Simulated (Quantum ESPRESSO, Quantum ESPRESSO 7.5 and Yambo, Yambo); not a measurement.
**MoS2 (2H monolayer): G0W0 on several meshes in Yambo**

How does the mesh move the gap of MoS2 (2H monolayer)?

Method: PBE and many-body steps on it, plane waves, in Quantum ESPRESSO 7.5 and Yambo 5.3.0.

### Step 1. The starting structure

The cell holds 3 atoms: 1 Mo and 2 S. Its edges and angles: a = 3.185 Å, b = 3.185 Å, c = 16.000 Å, α = 90.0°, β = 90.0°, γ = 120.0°. Vacuum lies along c.

The structure was relaxed with PBE. The runs that relaxed it are not among those shown.

### Step 2. Empty states on the mesh, 9×9×1 mesh, 199 bands

This step: Quantum ESPRESSO 7.5; DFT, PBE, plane waves, norm-conserving pseudopotentials.

The sums over transitions need many empty states on a uniform mesh; this step solves for them.

Contents of pw.in:

```
&control
  calculation = 'nscf'
  prefix = 'x'
  outdir = 'o'
  pseudo_dir = 'pseudo'
/
&system
  ibrav = 0
  nat = 3
  ntyp = 2
  ecutwfc = 72.0
  nbnd = 199
  force_symmorphic = .true.
/
&electrons
  conv_thr = 1e-9
  electron_maxstep = 80
  diago_full_acc = .true.
  diago_thr_init = 5e-6
/
ATOMIC_SPECIES
  Mo 95.95 Mo.upf
  S 32.06 S.upf
CELL_PARAMETERS angstrom
  3.1851812601 -0.0000000000 0.0000000000
  -1.5925906300 2.7584478869 0.0000000000
  0.0000000000 0.0000000000 16.0000000000
ATOMIC_POSITIONS crystal
  Mo 0.3333333333 0.6666666667 0.5000000000
  S 0.6666666667 0.3333333333 0.5976880399
  S 0.6666666667 0.3333333333 0.4023119601
K_POINTS automatic
  9 9 1 0 0 0
```

Run with:

```console
> OMP_NUM_THREADS=1 mpirun -n 4 pw.x -nk 4 -in pw.in > pw.out
```

Output:

```text
Program PWSCF v.7.5 starts

     This program is part of the open-source Quantum ESPRESSO suite
     for quantum simulation of materials; please cite
         "P. Giannozzi et al., J. Phys.:Condens. Matter 21 395502 (2009);
         "P. Giannozzi et al., J. Phys.:Condens. Matter 29 465901 (2017);
         "P. Giannozzi et al., J. Chem. Phys. 152 154105 (2020);
     in publications or presentations arising from this work. More details at

     Atomic positions and unit cell read from directory:
     o/x.save/

     Message from routine setup:
[...]
31.7724  32.0025  32.2812  32.5514  32.7389  32.9174  33.3688  34.1161
     [... 13 further rows ...]
    66.5897  66.6630  66.7524  67.1446  67.3329  67.4126  67.6062  68.0654
    68.1902  68.3247  68.4158  68.8616  69.1834  69.3274  69.4264

          k = 0.0000 0.3849 0.0000 (  9806 PWs)   bands (ev):

     [... further k-points ...]

     highest occupied, lowest unoccupied level (ev):     0.2653    1.9227

     XML data file, pseudopotentials, collected wavefunctions

=------------------------------------------------------------------------------=
   JOB DONE.
=------------------------------------------------------------------------------=
```

Wall time 55 s (4 MPI ranks of Arm Neoverse V2, shared host); peak memory 0.91 GiB.

This step gave:

```yaml
gap: 1.657 eV
k_of_the_valence_top: 0, 0, 0
k_of_the_conduction_bottom: 0.3333, 0.3333, 0
least_direct_gap: 1.676 eV
k_points_computed: 12
lowest_point_of_the_top_converged_band_above_the_valence_top: 66.8625 eV
```

On this mesh the gap is 1.657 eV.

The density comes from a self-consistent run that is not shown.

### Step 3. Conversion and set-up

This step: Yambo 5.3.0; conversion and set-up on PBE, plane waves, norm-conserving pseudopotentials.

The states are converted to the many-body program's format and the q mesh is built.

Run with:

```console
> (cd o/x.save; p2y > p2y.log; mv SAVE ../..); yambo > setup.log
```

Output:

```text
 Yambo, version 5.3.0

 [02] CORE Variables Setup
 =========================

  [02.01] Unit cells
  ==================

  Cell kind             :  HCP
  Atoms in the cell     :  Mo  S
  number of Mo atoms    :  1
  number of S  atoms    :  2

  List of atomic masses
  Mass of Mo    :  95.95000
  Mass of S     :  32.06000

  List of atomic coordinates    : [cc]
  Mo1       : -0.23797E-09   3.4751       15.118      order 1
  S1       :   3.00956   1.73757  18.07147  order 2
  S2       :   3.00956   1.73757  12.16415  order 3

[...]
K/Q-points units:
 rlu = crystal or reduced units; cc = cartesian coordinates; iku = interal k-units

 Q [ 1]         [rlu]:  0.000000  0.000000  0.000000
 Q [ 2]         [rlu]:  0.14170E-16  0.11111       0.0000
 Q [ 3]         [rlu]:  0.28340E-16  0.22222       0.0000
[...]
Q [ 8]         [rlu]:  0.111111  0.333333  0.000000
 Q [ 9]         [rlu]:  0.111111  0.444444  0.000000
 Q [10]         [rlu]:  0.222222  0.222222  0.000000
 Q [11]         [rlu]:  0.222222  0.333333  0.000000
 Q [12]         [rlu]:  0.333333  0.333333  0.000000

  [03.01] X indexes
  =================

   [03.01.01] Sigma indexes
   ========================

 [06] Game Over & Game summary
```

### Step 4. 9×9×1

Now the one-shot GW correction: screening in the RPA, then the self-energy of the levels asked for.

This step: G0W0 on PBE, plane waves, norm-conserving pseudopotentials.

Contents of gw2.in:

```
HF_and_locXC
gw0
dyson
ppa
em1d
rim_cut
rim_w
RandQpts= 3000000
RandGvec= 100 RL
CUTGeo= "slab z"
RandGvecW= 9 RL
EXXRLvcs= 72 Ry
VXCRLvcs= 288 Ry
Chimod= "HARTREE"
% BndsRnXp
 1 | 99 |
%
NGsBlkXp= 9.5 Ry
% LongDrXp
 1 | 1 | 0 |
%
% GbndRnge
 1 | 99 |
%
DysSolver= "n"
ExtendOut
PPAPntXp= 27.21138 eV
% QPkrange
 1 | 1 | 12 | 15 |
 12 | 12 | 12 | 15 |
%
```

Run with:

```console
> OMP_NUM_THREADS=1 mpirun -n 4 yambo -F gw2.in -J gw2 -C gw2 > gw2.log
```

Output:

```text
 Yambo, version 5.3.0

 [02] CORE Variables Setup
 =========================

  [... cell, symmetries and grids as in the set-up ...]

  [02.05] Energies & Occupations
  ==============================

  [X] === General ===
  [X] Electronic Temperature                        :  0.000000  0.000000 [eV K]
  [X] Bosonic    Temperature                        :  0.000000  0.000000 [eV K]
  [X] Finite Temperature mode                       : no
  [X] El. density                                   :  0.18495E+24 [cm-3]
  [X] Fermi Level                                   :  0.265295 [eV]

  [X] === Gaps and Widths ===
  [X] Conduction Band Min                           :  1.657368 [eV]
  [X] Valence Band Max                              :  0.000000 [eV]
  [X] Filled Bands                                  :  13
  [X] Empty Bands                                   :   14  199
  [X] Direct Gap                                    :  1.675666 [eV]
  [X] Direct Gap localized at k                     :  12
  [X] Indirect Gap                                  :  1.657368 [eV]
  [X] Indirect Gap between kpts                     :   1  12
  [X] Last valence band width                       :  0.962486 [eV]
  [X] 1st conduction band width                     :  1.095029 [eV]

 [03] Transferred momenta grid and indexing
 ==========================================

 IBZ Q-points                                      :  12
 BZ  Q-points                                      :   81

 K/Q-points units:
 rlu = crystal or reduced units; cc = cartesian coordinates; iku = interal k-units

 Q [ 1]         [rlu]:  0.000000  0.000000  0.000000
 Q [ 2]         [rlu]:  0.14170E-16  0.11111       0.0000
 Q [ 3]         [rlu]:  0.28340E-16  0.22222       0.0000
 Q [ 4]         [rlu]:  0.42510E-16  0.33333       0.0000
 Q [ 5]         [rlu]:  0.56679E-16  0.44444       0.0000
 Q [ 6]         [rlu]:  0.111111  0.111111  0.000000
 Q [ 7]         [rlu]:  0.111111  0.222222  0.000000
 Q [ 8]         [rlu]:  0.111111  0.333333  0.000000
 Q [ 9]         [rlu]:  0.111111  0.444444  0.000000
 Q [10]         [rlu]:  0.222222  0.222222  0.000000
 Q [11]         [rlu]:  0.222222  0.333333  0.000000
 Q [12]         [rlu]:  0.333333  0.333333  0.000000

 [04] Coloumb potential Random Integration (RIM)
 ===============================================

 Performing RIM of v_slab

  [04.01] RIM initialization
  ==========================

  * Diagonal components only detected *

  8 x (sBL volume)        :  0.025824 [a.u.]
  sBZ random points       :  3000000
  Points outside the sBZ  :  24000829
  RL volume               :  0.261471 [a.u.]
  Integrated volume       :  0.261462 [a.u.]

  [04.02] RIM integrals
  =====================

  Gamma point sphere radius             :  0.031447 [a.u.]
  Points outside the sphere             :  2398884
  [Int_sBZ(q=0) 1/q^2]*(Vol_sBZ)^(-1/3) =:  7.374896
                                 should be <:  7.795600

  Summary of Coulomb integrals for non-metallic bands |Q|[au] RIM/Bare

  Q [1] 0.100000E-4 0.946033 * Q [2] 0.133929 0.950002
  Q [6] 0.231971 1.008643 * Q [3] 0.267857 1.013423
  Q [7] 0.354342 1.014362 * Q [4] 0.401786 1.012869
  Q [10] 0.463943 1.010567 * Q [8] 0.482887 1.009963
  Q [5] 0.535715 1.008388 * Q [11] 0.583782 1.007141
  Q [9] 0.613738 1.006517 * Q [12] 0.695914 1.005079
  Non-periodic chartesian directions : none
  Optical renormalization            :  30.23562 [au]
  Polarizability dimension           : length

 [05] Coloumb potential CutOffslab
 =================================

 Cut directionsZ
 Slab Cutoff:Z
 Symmetry test passed : yes

 [06] Dipoles
 ============

  [06.01] Setup: observables and procedures
  =========================================

  [WARNING] [x,Vnl] slows the Dipoles computation. To neglect it rename the ns.kb_pp file

 [07] Dynamic Dielectric Matrix (PPA)
 ====================================

 [WR./gw2//ndb.pp]---------------------------------------------------------------
[...]
<13|nlXC|13> = -16.39224  0.17226E-17 <13|lXC|13> = -15.34980 -0.18882E-15
 <14|nlXC|14> = -11.14032  0.23906E-17 <14|lXC|14> = -15.61706 -0.15105E-14
 <15|nlXC|15> = -11.14032  0.26187E-17 <15|lXC|15> = -15.61706 -0.11518E-30

  Corrections @ K [12] :  [eV]
 <12|nlXC|12> = -17.64755  0.11396E-16 <12|lXC|12> = -14.49068  0.59005E-16
 <13|nlXC|13> = -16.82264 -0.19260E-17 <13|lXC|13> = -16.36228  0.94408E-16
 <14|nlXC|14> = -13.50434  0.18187E-17 <14|lXC|14> = -17.57978  0.35403E-16
 <15|nlXC|15> = -10.37250 -0.24861E-17 <15|lXC|15> = -15.33105  0.11801E-16

  [08.01] Hartree-Fock occupations report
  =======================================

  [Hartree-Fock] === General ===
  [Hartree-Fock] Electronic Temperature             :  0.000000  0.000000 [eV K]
  [Hartree-Fock] Bosonic    Temperature             :  0.000000  0.000000 [eV K]
  [Hartree-Fock] Finite Temperature mode            : no
  [Hartree-Fock] El. density                        :  0.18495E+24 [cm-3]
  [Hartree-Fock] Fermi Level                        :  0.265295 [eV]

  [Hartree-Fock] === Gaps and Widths ===
  [Hartree-Fock] Conduction Band Min                :  1.982803 [eV]
  [Hartree-Fock] Valence Band Max                   : -0.103589 [eV]
  [Hartree-Fock] Filled Bands                       :  13
  [Hartree-Fock] Empty Bands                        :   14  199
  [Hartree-Fock] Direct Gap                         :  2.335663 [eV]
  [Hartree-Fock] Direct Gap localized at k          :  11
  [Hartree-Fock] Indirect Gap                       :  2.086392 [eV]
  [Hartree-Fock] Indirect Gap between kpts          :   2   7
  [Hartree-Fock] Last valence band width            :  0.938858 [eV]
  [Hartree-Fock] 1st conduction band width          :  5.246331 [eV]

 [09] Dyson equation: Newton solver
 ==================================

  [09.01] RIM-W interpolation
  ===========================

  [WARNING] RIM-W works only for 2D semiconductors with slab cutoff
  Found compatible q grid: 2D
  q_min[ 1 ]:  0.11111      0.32978E-11   0.0000     [rlu]
   0.111111  0.055556  0.000000 [iku]
  q_min[ 2 ]:  0.14170E-16  0.11111       0.0000     [rlu]
   0.14170E-16  0.11111       0.0000     [iku]
  G-vectors :   9
  G-vectors loaded:   63
  Number of interpolated frequencies:  2

  Evaluating coefficients q = 0
  Evaluating coefficients q = 0

  [09.02] RIM-W integrals
  =======================

  8 x (sBL volume)        :  0.025824 [a.u.]
  sBZ random points       :  3000000
  Points outside the sBZ  :  24000829
  RL volume               :  0.261471 [a.u.]
  Integrated volume       :  0.261462 [a.u.]

  [09.03] RIM integrals
  =====================

  Comparison between head Wc = W - v averages: < Wc > [au] RIM-W/RIM

   < -Wc [Q = 1] > 0.287748E-1 0.430536E-4 * < -Wc [Q = 2] > 0.005265 0.005147
   < -Wc [Q = 3] > 0.001090 0.001073 * < -Wc [Q = 4] > 0.394164E-3 0.390716E-3
   < -Wc [Q = 5] > 0.185542E-3 0.184506E-3 * < -Wc [Q = 6] > 0.001543 0.001515
   < -Wc [Q = 7] > 0.543542E-3 0.538085E-3 * < -Wc [Q = 8] > 0.244781E-3 0.243322E-3
   < -Wc [Q = 9] > 0.128742E-3 0.128210E-3 * < -Wc [Q = 10] > 0.272364E-3 0.270726E-3
   < -Wc [Q = 11] > 0.148117E-3 0.147532E-3 * < -Wc [Q = 12] > 0.914383E-4 0.911776E-4

  Comparison between head Wc = W - v averages: < Wc > [au] RIM-W/RIM

   < -Wc [G = 1,G`=0] > 0.287748E-1 0.430536E-4 * < -Wc [G = 2,G`=0] >-0.001404 0.000000
   < -Wc [G = 3,G`=0] >-0.001404 0.000000 * < -Wc [G = 4,G`=0] >-0.627370E-6  0.00000
   < -Wc [G = 5,G`=0] >-0.627370E-6  0.00000 * < -Wc [G = 6,G`=0] > 0.102883E-3  0.00000
   < -Wc [G = 7,G`=0] > 0.102883E-3  0.00000 * < -Wc [G = 8,G`=0] >-0.150020E-4  0.00000
   < -Wc [G = 9,G`=0] >-0.150020E-4  0.00000

 [10] G0W0 (W PPA)
 =================

 [  GW  ] Bands range     :    1   99
 [GW/PPA] G damping       :  0.100000 [eV]

 QP @ state[ 1 ] K range:  1  1
 QP @ state[ 1 ] b range:  12  15
 QP @ state[ 2 ] K range:  12  12
 QP @ state[ 2 ] b range:  12  15

  Sc/G bands                                       :    1   99
  Sc/G damping                                     :  0.100000 ev
  Sc bands terminator                              : no
  Sx RL components                                 :   9759

  QP @ state[ 1 ] K range                          :  1  1
  QP @ state[ 1 ] b range                          :  12  15
  QP @ state[ 2 ] K range                          :  12  12
  QP @ state[ 2 ] b range                          :  12  15
  GF energies kind                                 : Perdew, Burke & Ernzerhof(X)+Perdew, Burke & Ernzerhof(C)
  GF WF`s kind                                     : Perdew, Burke & Ernzerhof(X)+Perdew, Burke & Ernzerhof(C)
  Xs energies kind                                 : Perdew, Burke & Ernzerhof(X)+Perdew, Burke & Ernzerhof(C)
  Xs WF`s kind                                     : Perdew, Burke & Ernzerhof(X)+Perdew, Burke & Ernzerhof(C)

 [14] Game Over & Game summary
```

This step gave:

| Item | Value |
| --- | --- |
| G0W0 gap on the points computed | 2.621 eV |
| starting gap on the mesh | 1.657 eV |
| k of the valence top | 0.3333, 0.3333, 0 |
| k of the conduction bottom | 0.3333, 0.3333, 0 |
| least direct G0W0 gap on the computed points | 2.621 eV |
| Z at the valence top | 0.7515 |
| Z at the conduction bottom | 0.7476 |

The gap on the mesh goes from 1.66 eV to 2.62 eV, a correction of +0.96 eV.

### Step 5. Empty states on the mesh, 6×6×1 mesh, 99 bands

This step: Quantum ESPRESSO 7.5; DFT, PBE, plane waves, norm-conserving pseudopotentials.

pw.in: that of step 2 with these lines changed.

```diff
@@ -11,3 +11,3 @@
   ecutwfc = 72.0
-  nbnd = 199
+  nbnd = 99
   force_symmorphic = .true.
@@ -32,2 +32,2 @@
 K_POINTS automatic
-  9 9 1 0 0 0
+  6 6 1 0 0 0
```

Run with:

```console
> OMP_NUM_THREADS=1 mpirun -n 4 pw.x -nk 4 -in pw.in > pw.out
```

Output:

```text
[banner, memory and clock lines left out]
Program PWSCF v.7.5 starts

     Atomic positions and unit cell read from directory:
     o/x.save/

     Message from routine setup:
     using ibrav=0 with symmetry is DISCOURAGED, use correct ibrav instead

     G-vector sticks info

     bravais-lattice index     =            0
     lattice parameter (alat)  =       6.0191  a.u.
     unit-cell volume          =     948.6708 (a.u.)^3
     number of atoms/cell      =            3
     number of atomic types    =            2
     number of electrons       =        26.00
[...]
37.7124  37.7124  38.2972

          k = 0.0000 0.1925 0.0000 (  9742 PWs)   bands (ev):

[...]
38.6243  39.2568  39.3209

          k = 0.0000 0.3849 0.0000 (  9806 PWs)   bands (ev):

[...]
35.2330  35.4654  36.0753  36.2902  36.3756  36.4489  37.3139  37.3980
    38.0084  38.3337  38.4398  39.0799  39.3880  39.9692  40.0996  40.1497
    40.5565  40.7297  41.1030

          k = 0.0000-0.5774 0.0000 (  9802 PWs)   bands (ev):

     [... further k-points ...]

     highest occupied, lowest unoccupied level (ev):     0.2653    1.9227

     XML data file, pseudopotentials, collected wavefunctions
```

Run time: 18 s. Hardware: 4 MPI ranks; peak memory 0.61 GiB.

Numbers from this step:

```yaml
gap: 1.657 eV
k_of_the_valence_top: 0, 0, 0
k_of_the_conduction_bottom: 0.3333, 0.3333, 0
least_direct_gap: 1.676 eV
k_points_computed: 7
lowest_point_of_the_top_converged_band_above_the_valence_top: 38.03 eV
```

On this mesh the gap is 1.657 eV.

[end of part 1 of 2]

[Paths, hosts, dates, memory and timing lines, banners, echoed tables and standing remarks are left out of the program output.]

[Logs are printed without paths, hosts, clocks, repeated set-up lines and the standing remarks that a program may print on its own settings, such as how far it seeks lower states.]

[Runs of the session that timed out or met a known fault of the program may be left out.]

[Hosts, paths, dates, database ids (printed as entryN), source tags and the programs' standing remarks are cut or masked in the printed files.]
